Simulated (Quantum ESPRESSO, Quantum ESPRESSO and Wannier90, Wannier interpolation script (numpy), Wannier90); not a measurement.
# honeycomb InSb sheet capped with I on both sides: intrinsic spin Hall effect

Aim: the intrinsic spin Hall conductivity of honeycomb InSb sheet capped with I on both sides and its change with filling.

Method: PBE, plane waves, spinors with spin–orbit coupling; Wannier interpolation, in Quantum ESPRESSO and Wannier90.

## Step 1: The structure

The cell holds 4 atoms: 1 In, 1 Sb and 2 I. Cell: a = 4.993 Å, b = 4.993 Å, c = 19.190 Å, α = 90.0°, β = 90.0°, γ = 120.0°. own sheet built from covalent radii, 13 A of vacuum; start for a relaxation. Vacuum lies along c.

 

## Step 2: Coarse relaxation

The built sheet is only a guess, so atoms and in-plane cell are relaxed first, cheaply: no spin–orbit coupling and a coarse mesh. The height of the cell is held.

Input file relax.in:

```
&control
  calculation = 'vc-relax', prefix = 'w', outdir = './tmp', pseudo_dir = './pseudo', forc_conv_thr = 2e-03, etot_conv_thr = 1e-5, nstep = 45
/
&system
  ibrav = 0, nat = 4, ntyp = 3
  ecutwfc = 72
  occupations = 'smearing', smearing = 'fd', degauss = 0.003675
/
&electrons
  conv_thr = 1e-09, mixing_beta = 0.4, electron_maxstep = 100
/
&ions
/
&cell
  cell_dofree = '2Dxy', press_conv_thr = 2.0
/
CELL_PARAMETERS angstrom
 4.9925600000 0.0000000000 0.0000000000
 -2.4962800000 4.3236830000 0.0000000000
 0.0000000000 0.0000000000 19.1900000000
ATOMIC_SPECIES
 In 1.0 In.upf
 Sb 1.0 Sb.upf
 I 1.0 I.upf
ATOMIC_POSITIONS crystal
 In 0.3333333300 0.6666666700 0.5152423100
 Sb 0.6666666700 0.3333333300 0.4839760300
 I 0.3333333300 0.6666666700 0.6616727500
 I 0.6666666700 0.3333333300 0.3391089100
K_POINTS automatic
 4 4 1 0 0 0
```

Command:

```console
$ OMP_NUM_THREADS=1 mpirun -n 4 pw.x -nk 4 -in relax.in > relax.out
```

Log:

```text
[excerpt: banner, timings and solver notes left out]
Program PWSCF v.7.5 starts
     bravais-lattice index     =            0
     lattice parameter (alat)  =       9.4346  a.u.
     unit-cell volume          =    2795.4306 (a.u.)^3
     number of atoms/cell      =            4
     number of atomic types    =            3
     number of electrons       =        42.00
     number of Kohn-Sham states=           25
[...]
Called by electrons:
     Called by c_bands:
     Called by *egterg:
     Called by h_psi:
                                        0.00s GPU  (     574 calls)
     General routines
     Parallel routines
=------------------------------------------------------------------------------=
   JOB DONE.
=------------------------------------------------------------------------------=
=------------------------------------------------------------------------------=
   JOB DONE.
=------------------------------------------------------------------------------=
[key lines of the parts left out:]
!    total energy              =    -366.62506034 Ry
the Fermi energy is    -1.5843 ev
convergence has been achieved in  15 iterations
```

Elapsed: 3.5 min, on 4 MPI ranks of Arm Neoverse V2, shared host.

Over 12 geometries the lattice constant goes from 4.993 to 4.886 Å and the thickness between the outer atoms from 6.19 to 6.23 Å; the total force ends at 0.032 eV/Å.

## Step 3: Relaxation

A finer mesh and a tighter force limit carry the relaxation on; a new start also renews the basis for the changed cell.

Input file relax.in:

```
&control
  calculation = 'vc-relax', prefix = 'w', outdir = './tmp', pseudo_dir = './pseudo', forc_conv_thr = 4e-04, etot_conv_thr = 1e-5, nstep = 45
/
&system
  ibrav = 0, nat = 4, ntyp = 3
  ecutwfc = 72
  occupations = 'smearing', smearing = 'fd', degauss = 0.003675
/
&electrons
  conv_thr = 1e-09, mixing_beta = 0.4, electron_maxstep = 100
/
&ions
/
&cell
  cell_dofree = '2Dxy', press_conv_thr = 0.5
/
CELL_PARAMETERS angstrom
 4.8856236107 0.0000000000 0.0000000000
 -2.4428118053 4.2310741602 0.0000000000
 0.0000000000 0.0000000000 19.1900000000
ATOMIC_SPECIES
 In 1.0 In.upf
 Sb 1.0 Sb.upf
 I 1.0 I.upf
ATOMIC_POSITIONS crystal
 In 0.3333333333 0.6666666667 0.5201965712
 Sb 0.6666666667 0.3333333333 0.4803878348
 I 0.3333333333 0.6666666667 0.6621371889
 I 0.6666666667 0.3333333333 0.3372784051
K_POINTS automatic
 5 5 1 0 0 0
```

Log:

```text
[excerpt: banner, timings and solver notes left out]
[banner, memory and clock lines left out]
     bravais-lattice index     =            0
     lattice parameter (alat)  =       9.2325  a.u.
     unit-cell volume          =    2676.9621 (a.u.)^3
     number of atoms/cell      =            4
     number of atomic types    =            3
     number of electrons       =        42.00
     number of Kohn-Sham states=           25
[...]
total   stress  (Ry/bohr**3)                   (kbar)     P=       -0.45
  -0.00000119   0.00000000  -0.00000000           -0.17        0.00       -0.00
   0.00000000  -0.00000119   0.00000000            0.00       -0.17        0.00
   0.00000000   0.00000000  -0.00000685            0.00        0.00       -1.01
     XML data file, charge density, pseudopotentials, collected wavefunctions
                                        0.00s GPU  (    1022 calls)
                                        0.00s GPU  (    1022 calls)
[key lines of the parts left out:]
!    total energy              =    -366.62759568 Ry
the Fermi energy is    -1.4718 ev
convergence has been achieved in  15 iterations
```

Wall time 4.8 min (4 MPI ranks).

Over 12 geometries the lattice constant goes from 4.886 to 4.845 Å and the thickness between the outer atoms from 6.23 to 6.26 Å; the total force ends at 0.010 eV/Å.

## Step 4: SCF on spinors

A spin Hall current needs spin–orbit coupling here, so the states are spinors from the start. The run fixes the density and the energy scale for the windows of the Wannier step.

Input file scf.in:

```
&control
  calculation = 'scf', prefix = 'w', outdir = './tmp', pseudo_dir = './pseudo'
/
&system
  ibrav = 0, nat = 4, ntyp = 3
  ecutwfc = 68
  occupations = 'smearing', smearing = 'fd', degauss = 0.003675
  nbnd = 55
  noncolin = .true., lspinorb = .true.
/
&electrons
  conv_thr = 1e-09, mixing_beta = 0.7, mixing_mode = 'plain', electron_maxstep = 100
/
CELL_PARAMETERS angstrom
 4.84548681 0.00000000 0.00000000
 -2.42274340 4.19631467 0.00000000
 0.00000000 0.00000000 19.19000000
ATOMIC_SPECIES
 In 1.0 In.upf
 Sb 1.0 Sb.upf
 I 1.0 I.upf
ATOMIC_POSITIONS crystal
 In 0.33333333 0.66666667 0.52109579
 Sb 0.66666667 0.33333333 0.47951900
 I 0.33333333 0.66666667 0.66277970
 I 0.66666667 0.33333333 0.33660551
K_POINTS automatic
 4 4 1 0 0 0
```

Command:

```console
$ OMP_NUM_THREADS=1 mpirun -n 4 pw.x -nk 4 -in scf.in > scf.out
```

Log:

```text
[excerpt: banner, timings and solver notes left out]
[banner, memory and clock lines left out]
     bravais-lattice index     =            0
     lattice parameter (alat)  =       9.1566  a.u.
     unit-cell volume          =    2633.1587 (a.u.)^3
     number of atoms/cell      =            4
     number of atomic types    =            3
     number of electrons       =        42.00
     number of Kohn-Sham states=           55
     kinetic-energy cutoff     =      68.0000  Ry
     charge density cutoff     =     272.0000  Ry
     scf convergence threshold =      1.0E-09
     mixing beta               =       0.7000
     number of iterations used =            8  plain     mixing
     Exchange-correlation= PBE
                           (   1   4   3   4   0   0   0)
     Non magnetic calculation with spin-orbit
     celldm(1)=   9.156643  celldm(2)=   0.000000  celldm(3)=   0.000000
     celldm(4)=   0.000000  celldm(5)=   0.000000  celldm(6)=   0.000000
     crystal axes: (cart. coord. in units of alat)
               a(1) = (   1.000000   0.000000   0.000000 )
               a(2) = (  -0.500000   0.866025   0.000000 )
               a(3) = (   0.000000   0.000000   3.960386 )
     reciprocal axes: (cart. coord. in units 2 pi/alat)
               b(1) = (  1.000000  0.577350 -0.000000 )
               b(2) = (  0.000000  1.154701  0.000000 )
               b(3) = (  0.000000 -0.000000  0.252501 )
     PseudoPot. # 1 for In read from file:
     ./pseudo/In.upf
     Pseudo is Norm-conserving + core correction, Zval = 13.0
     Generated using ONCVPSP code by D. R. Hamann
     PseudoPot. # 2 for Sb read from file:
     ./pseudo/Sb.upf
     Pseudo is Norm-conserving + core correction, Zval = 15.0
     Generated using ONCVPSP code by D. R. Hamann
     PseudoPot. # 3 for I  read from file:
     ./pseudo/I.upf
     Pseudo is Norm-conserving + core correction, Zval =  7.0
     Generated using ONCVPSP code by D. R. Hamann
     atomic species   valence    mass     pseudopotential
     In               13.00     1.00000     In( 1.00)
     Sb               15.00     1.00000     Sb( 1.00)
     I                 7.00     1.00000     I ( 1.00)
      6 Sym. Ops. (no inversion) found
   Cartesian axes
     site n.     atom                  positions (alat units)
         1        In     tau(   1) = (  -0.0000000   0.5773503   2.0637407  )
[... cut ...]
     iteration # 11     ecut=    68.00 Ry     beta= 0.70
     End of self-consistent calculation
          k = 0.0000 0.0000 0.0000 ( 24803 PWs)   bands (ev):
   -31.0746 -31.0746 -30.9791 -30.9791 -29.8441 -29.8441 -29.7935 -29.7935
   -29.7172 -29.7172 -16.2477 -16.2477 -16.2304 -16.2304 -15.4355 -15.4355
   -15.3870 -15.3870 -15.3425 -15.3425 -13.8372 -13.8372 -12.9120 -12.9120
   -10.7703 -10.7703  -5.7981  -5.7981  -3.9506  -3.9506  -3.3269  -3.3269
    -2.7771  -2.7771  -2.5717  -2.5717  -1.8812  -1.8812  -1.7290  -1.7290
    -1.4071  -1.4071  -1.1756  -1.1756   0.1364   0.1364   2.0104   2.0104
     2.2718   2.2718   3.1085   3.1085   3.2148   3.2148   3.9060
          k = 0.0000 0.2887 0.0000 ( 24927 PWs)   bands (ev):
   -31.0749 -31.0749 -30.9794 -30.9794 -29.8443 -29.8442 -29.7938 -29.7938
   -29.7175 -29.7175 -16.2515 -16.2436 -16.2299 -16.2293 -15.4433 -15.4263
   -15.3892 -15.3836 -15.3467 -15.3455 -13.7767 -13.7765 -12.8531 -12.8527
   -10.5007 -10.5003  -6.0729  -6.0334  -4.5621  -4.5168  -3.9100  -3.7175
    -3.3422  -3.3005  -2.9337  -2.7994  -2.6922  -2.4707  -2.1798  -2.1723
    -1.6604  -1.6364  -0.0454   0.0077   0.4084   0.4837   2.3232   2.3658
     3.2175   3.2653   3.3186   3.3265   3.9277   3.9816   4.3881
          k = 0.0000-0.5774 0.0000 ( 24976 PWs)   bands (ev):
   -31.0750 -31.0750 -30.9795 -30.9795 -29.8443 -29.8443 -29.7939 -29.7939
   -29.7176 -29.7176 -16.2463 -16.2463 -16.2301 -16.2301 -15.4344 -15.4344
   -15.3863 -15.3863 -15.3482 -15.3482 -13.7159 -13.7159 -12.7925 -12.7925
   -10.1324 -10.1324  -6.7378  -6.7378  -4.8234  -4.8234  -4.0386  -4.0386
    -3.5709  -3.5709  -3.1662  -3.1662  -2.9046  -2.9046  -2.3967  -2.3967
    -1.8254  -1.8254  -0.0971  -0.0971   0.6239   0.6239   2.1683   2.1683
     4.1004   4.1004   4.2270   4.2271   4.8424   4.8424   5.0198
          k = 0.2500 0.4330 0.0000 ( 24954 PWs)   bands (ev):
   -31.0749 -31.0748 -30.9796 -30.9794 -29.8443 -29.8442 -29.7939 -29.7937
   -29.7176 -29.7175 -16.2510 -16.2416 -16.2402 -16.2195 -15.4471 -15.4236
   -15.3941 -15.3737 -15.3552 -15.3450 -13.7167 -13.7157 -12.7931 -12.7927
   -10.1405 -10.1384  -6.6655  -6.5950  -4.7616  -4.7456  -4.3092  -4.0763
    -3.9265  -3.6743  -3.1194  -3.0997  -2.9544  -2.7829  -2.5583  -2.3811
    -2.1488  -2.0747   0.4076   0.5088   1.2687   1.5339   2.4915   2.6116
     3.0246   3.1193   3.5948   3.6345   4.8428   4.8987   5.2380
     the Fermi energy is    -1.2898 ev
!    total energy              =    -366.53750718 Ry
     estimated scf accuracy    <          9.8E-10 Ry
     smearing contrib. (-TS)   =      -0.00029651 Ry
     internal energy E=F+TS    =    -366.53721067 Ry
     The total energy is F=E-TS. E is the sum of the following terms:
     one-electron contribution =    -993.15025546 Ry
     hartree contribution      =     506.61877962 Ry
     xc contribution           =    -101.29105442 Ry
     ewald contribution        =     221.28531959 Ry
     convergence has been achieved in  11 iterations
     XML data file, charge density, pseudopotentials, collected wavefunctions
                                        0.00s GPU  (      78 calls)
                                        0.00s GPU  (      78 calls)
```

It took 70 s on 4 MPI ranks; 4.6 min of CPU time.

Read from the output:

- Fermi energy: -1.290 eV

The run, held to time reversal, converged; its Fermi energy lies at -1.29 eV on this program's zero.

## Step 5: States along a path

A path that lies mostly off the mesh serves as the test of the interpolation.

Input file bands.in:

```
&control
  calculation = 'bands', prefix = 'w', outdir = './tmp', pseudo_dir = './pseudo', verbosity = 'low'
/
&system
  ibrav = 0, nat = 4, ntyp = 3
  ecutwfc = 68
  occupations = 'smearing', smearing = 'fd', degauss = 0.003675
  nbnd = 55
  noncolin = .true., lspinorb = .true.
/
&electrons
  conv_thr = 1e-09, mixing_beta = 0.7, mixing_mode = 'plain', electron_maxstep = 100, diago_full_acc = .true.
/
CELL_PARAMETERS angstrom
 4.84548681 0.00000000 0.00000000
 -2.42274340 4.19631467 0.00000000
 0.00000000 0.00000000 19.19000000
ATOMIC_SPECIES
 In 1.0 In.upf
 Sb 1.0 Sb.upf
 I 1.0 I.upf
ATOMIC_POSITIONS crystal
 In 0.33333333 0.66666667 0.52109579
 Sb 0.66666667 0.33333333 0.47951900
 I 0.33333333 0.66666667 0.66277970
 I 0.66666667 0.33333333 0.33660551
K_POINTS crystal_b
4
 0.00000000 0.00000000 0.00000000 10
 0.50000000 -0.00000000 0.00000000 10
 0.33333333 0.33333333 0.00000000 10
 0.00000000 0.00000000 0.00000000 10
```

Command:

```console
$ OMP_NUM_THREADS=1 mpirun -n 4 pw.x -nk 4 -in bands.in > bands.out
```

Log:

```text
[excerpt: banner, timings and solver notes left out]
[banner, memory and clock lines left out]
     bravais-lattice index     =            0
     lattice parameter (alat)  =       9.1566  a.u.
     unit-cell volume          =    2633.1587 (a.u.)^3
     number of atoms/cell      =            4
     number of atomic types    =            3
     number of electrons       =        42.00
     number of Kohn-Sham states=           55
     kinetic-energy cutoff     =      68.0000  Ry
     charge density cutoff     =     272.0000  Ry
     Exchange-correlation= PBE
[...]
-31.0748 -31.0748 -30.9793 -30.9793 -29.8443 -29.8443 -29.7937 -29.7937
   -29.7174 -29.7174 -16.2482 -16.2482 -16.2309 -16.2309 -15.4359 -15.4359
   -15.3874 -15.3874 -15.3429 -15.3429 -13.8371 -13.8371 -12.9119 -12.9119
   -10.7704 -10.7704  -5.7982  -5.7982  -3.9506  -3.9506  -3.3270  -3.3270
    -2.7772  -2.7772  -2.5717  -2.5717  -1.8811  -1.8811  -1.7291  -1.7291
    -1.4072  -1.4072  -1.1756  -1.1756   0.1364   0.1364   2.0103   2.0103
     2.2717   2.2717   3.1085   3.1085   3.2148   3.2148   3.9060
     XML data file, pseudopotentials, collected wavefunctions
                                        0.00s GPU  (     896 calls)
                                        0.00s GPU  (     896 calls)
```

The job ended after 9.2 min (4 MPI ranks).

## Step 6: States on the Wannier mesh

This interface needs every point of a uniform mesh, without symmetry, and many empty states for the outer window.

Input file nscf.in:

```
&control
  calculation = 'nscf', prefix = 'w', outdir = './tmp', pseudo_dir = './pseudo', verbosity = 'low'
/
&system
  ibrav = 0, nat = 4, ntyp = 3
  ecutwfc = 68
  occupations = 'smearing', smearing = 'fd', degauss = 0.003675
  nbnd = 127
  noncolin = .true., lspinorb = .true.
  nosym = .true., noinv = .true.
/
&electrons
  conv_thr = 1e-09, mixing_beta = 0.7, mixing_mode = 'plain', electron_maxstep = 100, diago_full_acc = .true.
/
CELL_PARAMETERS angstrom
 4.84548681 0.00000000 0.00000000
 -2.42274340 4.19631467 0.00000000
 0.00000000 0.00000000 19.19000000
ATOMIC_SPECIES
 In 1.0 In.upf
 Sb 1.0 Sb.upf
 I 1.0 I.upf
ATOMIC_POSITIONS crystal
 In 0.33333333 0.66666667 0.52109579
 Sb 0.66666667 0.33333333 0.47951900
 I 0.33333333 0.66666667 0.66277970
 I 0.66666667 0.33333333 0.33660551
K_POINTS crystal
9
 0.0000000000 0.0000000000 0.0000000000 0.11111111
 0.0000000000 0.3333333333 0.0000000000 0.11111111
 0.0000000000 0.6666666667 0.0000000000 0.11111111
 ... (the rest of the uniform mesh)
```

Command:

```console
$ OMP_NUM_THREADS=1 mpirun -n 4 pw.x -nk 4 -in nscf.in > nscf.out
```

Log:

```text
[excerpt: banner, timings and solver notes left out]
[banner, memory and clock lines left out]
     bravais-lattice index     =            0
     lattice parameter (alat)  =       9.1566  a.u.
     unit-cell volume          =    2633.1587 (a.u.)^3
     number of atoms/cell      =            4
     number of atomic types    =            3
     number of electrons       =        42.00
     number of Kohn-Sham states=          127
     kinetic-energy cutoff     =      68.0000  Ry
     charge density cutoff     =     272.0000  Ry
[...]
8.9936   9.0134   9.3601   9.3675  10.0556  10.0564  10.5363  10.5847
    10.6652  10.6891  11.0459  11.0906  11.0918  11.1059  11.2916  11.3015
    11.3067  11.3266  11.3784  11.4051  12.0751  12.0816  12.1784  12.1902
    12.4211  12.4252  12.7007  12.7335  13.0375  13.0557  13.1289  13.2121
    13.2329  13.2763  13.3904  13.4200  13.5624  13.5779  13.6617
     the Fermi energy is    -1.2912 ev
     (compare with:    -1.2898 eV, computed in scf)
     XML data file, pseudopotentials, collected wavefunctions
                                        0.00s GPU  (     363 calls)
                                        0.00s GPU  (     363 calls)
```

Wall time 16 min (4 MPI ranks); 62 min of CPU time.

## Step 7: Overlaps, projections and spin matrices

Overlaps between neighbouring points give spreads and the position operator; the spin matrices serve the spin current.

Input file pw2wan.in:

```
&inputpp
  outdir = './tmp', prefix = 'w', seedname = 'w'
  write_mmn = .true., write_amn = .true., write_spn = .true., spn_formatted = .true.
/
```

Command:

```console
$ OMP_NUM_THREADS=1 mpirun -n 4 pw2wannier90.x -in pw2wan.in > pw2wannier90.out
```

Log:

```text
[excerpt: banner, timings and solver notes left out]
[banner, memory and clock lines left out]
     Reading nscf_save data
     ./tmp/w.save/
     IMPORTANT: XC functional enforced from input :
     Exchange-correlation= PBE
                           (   1   4   3   4   0   0   0)
     Any further DFT definition will be discarded
     Please, verify this is what you really want
     Reading collected, re-writing distributed wavefunctions
      Spin CASE ( non-collinear )
  Wannier mode is: standalone
  -----------------
  *** Reading nnkp
  -----------------
[...]
-0.000005    0.577353    2.063757  1  1  1    1.000000
[... cut ...]
  *** Compute  A projections
  Number of local k points =        9
  AMN calculated
  ---------------
  *** Compute  M
  ---------------
  Number of local k points =        9
  MMN calculated
  ------------------
  *** Compute  Spin
  ------------------
  Number of local k points =        9
  SPIN calculated
  *** Orbital terms are not computed
  *** SHC terms are not computed
  ----------------
  *** Write bands
  ----------------
  *** Plot info is not printed
  *** Parity info is not printed
  ------------
  *** Stop pp
  ------------
     Internal routines:
     Internal routines:
```

Elapsed: 44 s, on 4 MPI ranks.

(Continued in part 2 of 3.)

[Logs and program files are shortened in this print: banners, set-up blocks, solver, clock and traceback lines can be left out without a mark of their own.]

[Logs are printed without paths, hosts, clocks, repeated set-up lines and the standing remarks that a program may print on its own settings, such as how far it seeks lower states.]

[Hosts, paths, dates, database ids (printed as entryN), source tags and the programs' standing remarks are cut or masked in the printed files.]

[Where a cell is said to come from a database of computed structures, the database is the Materials Project.]

[Lattice constants of own cells that a recipe calls measured were typed without a cited source.]
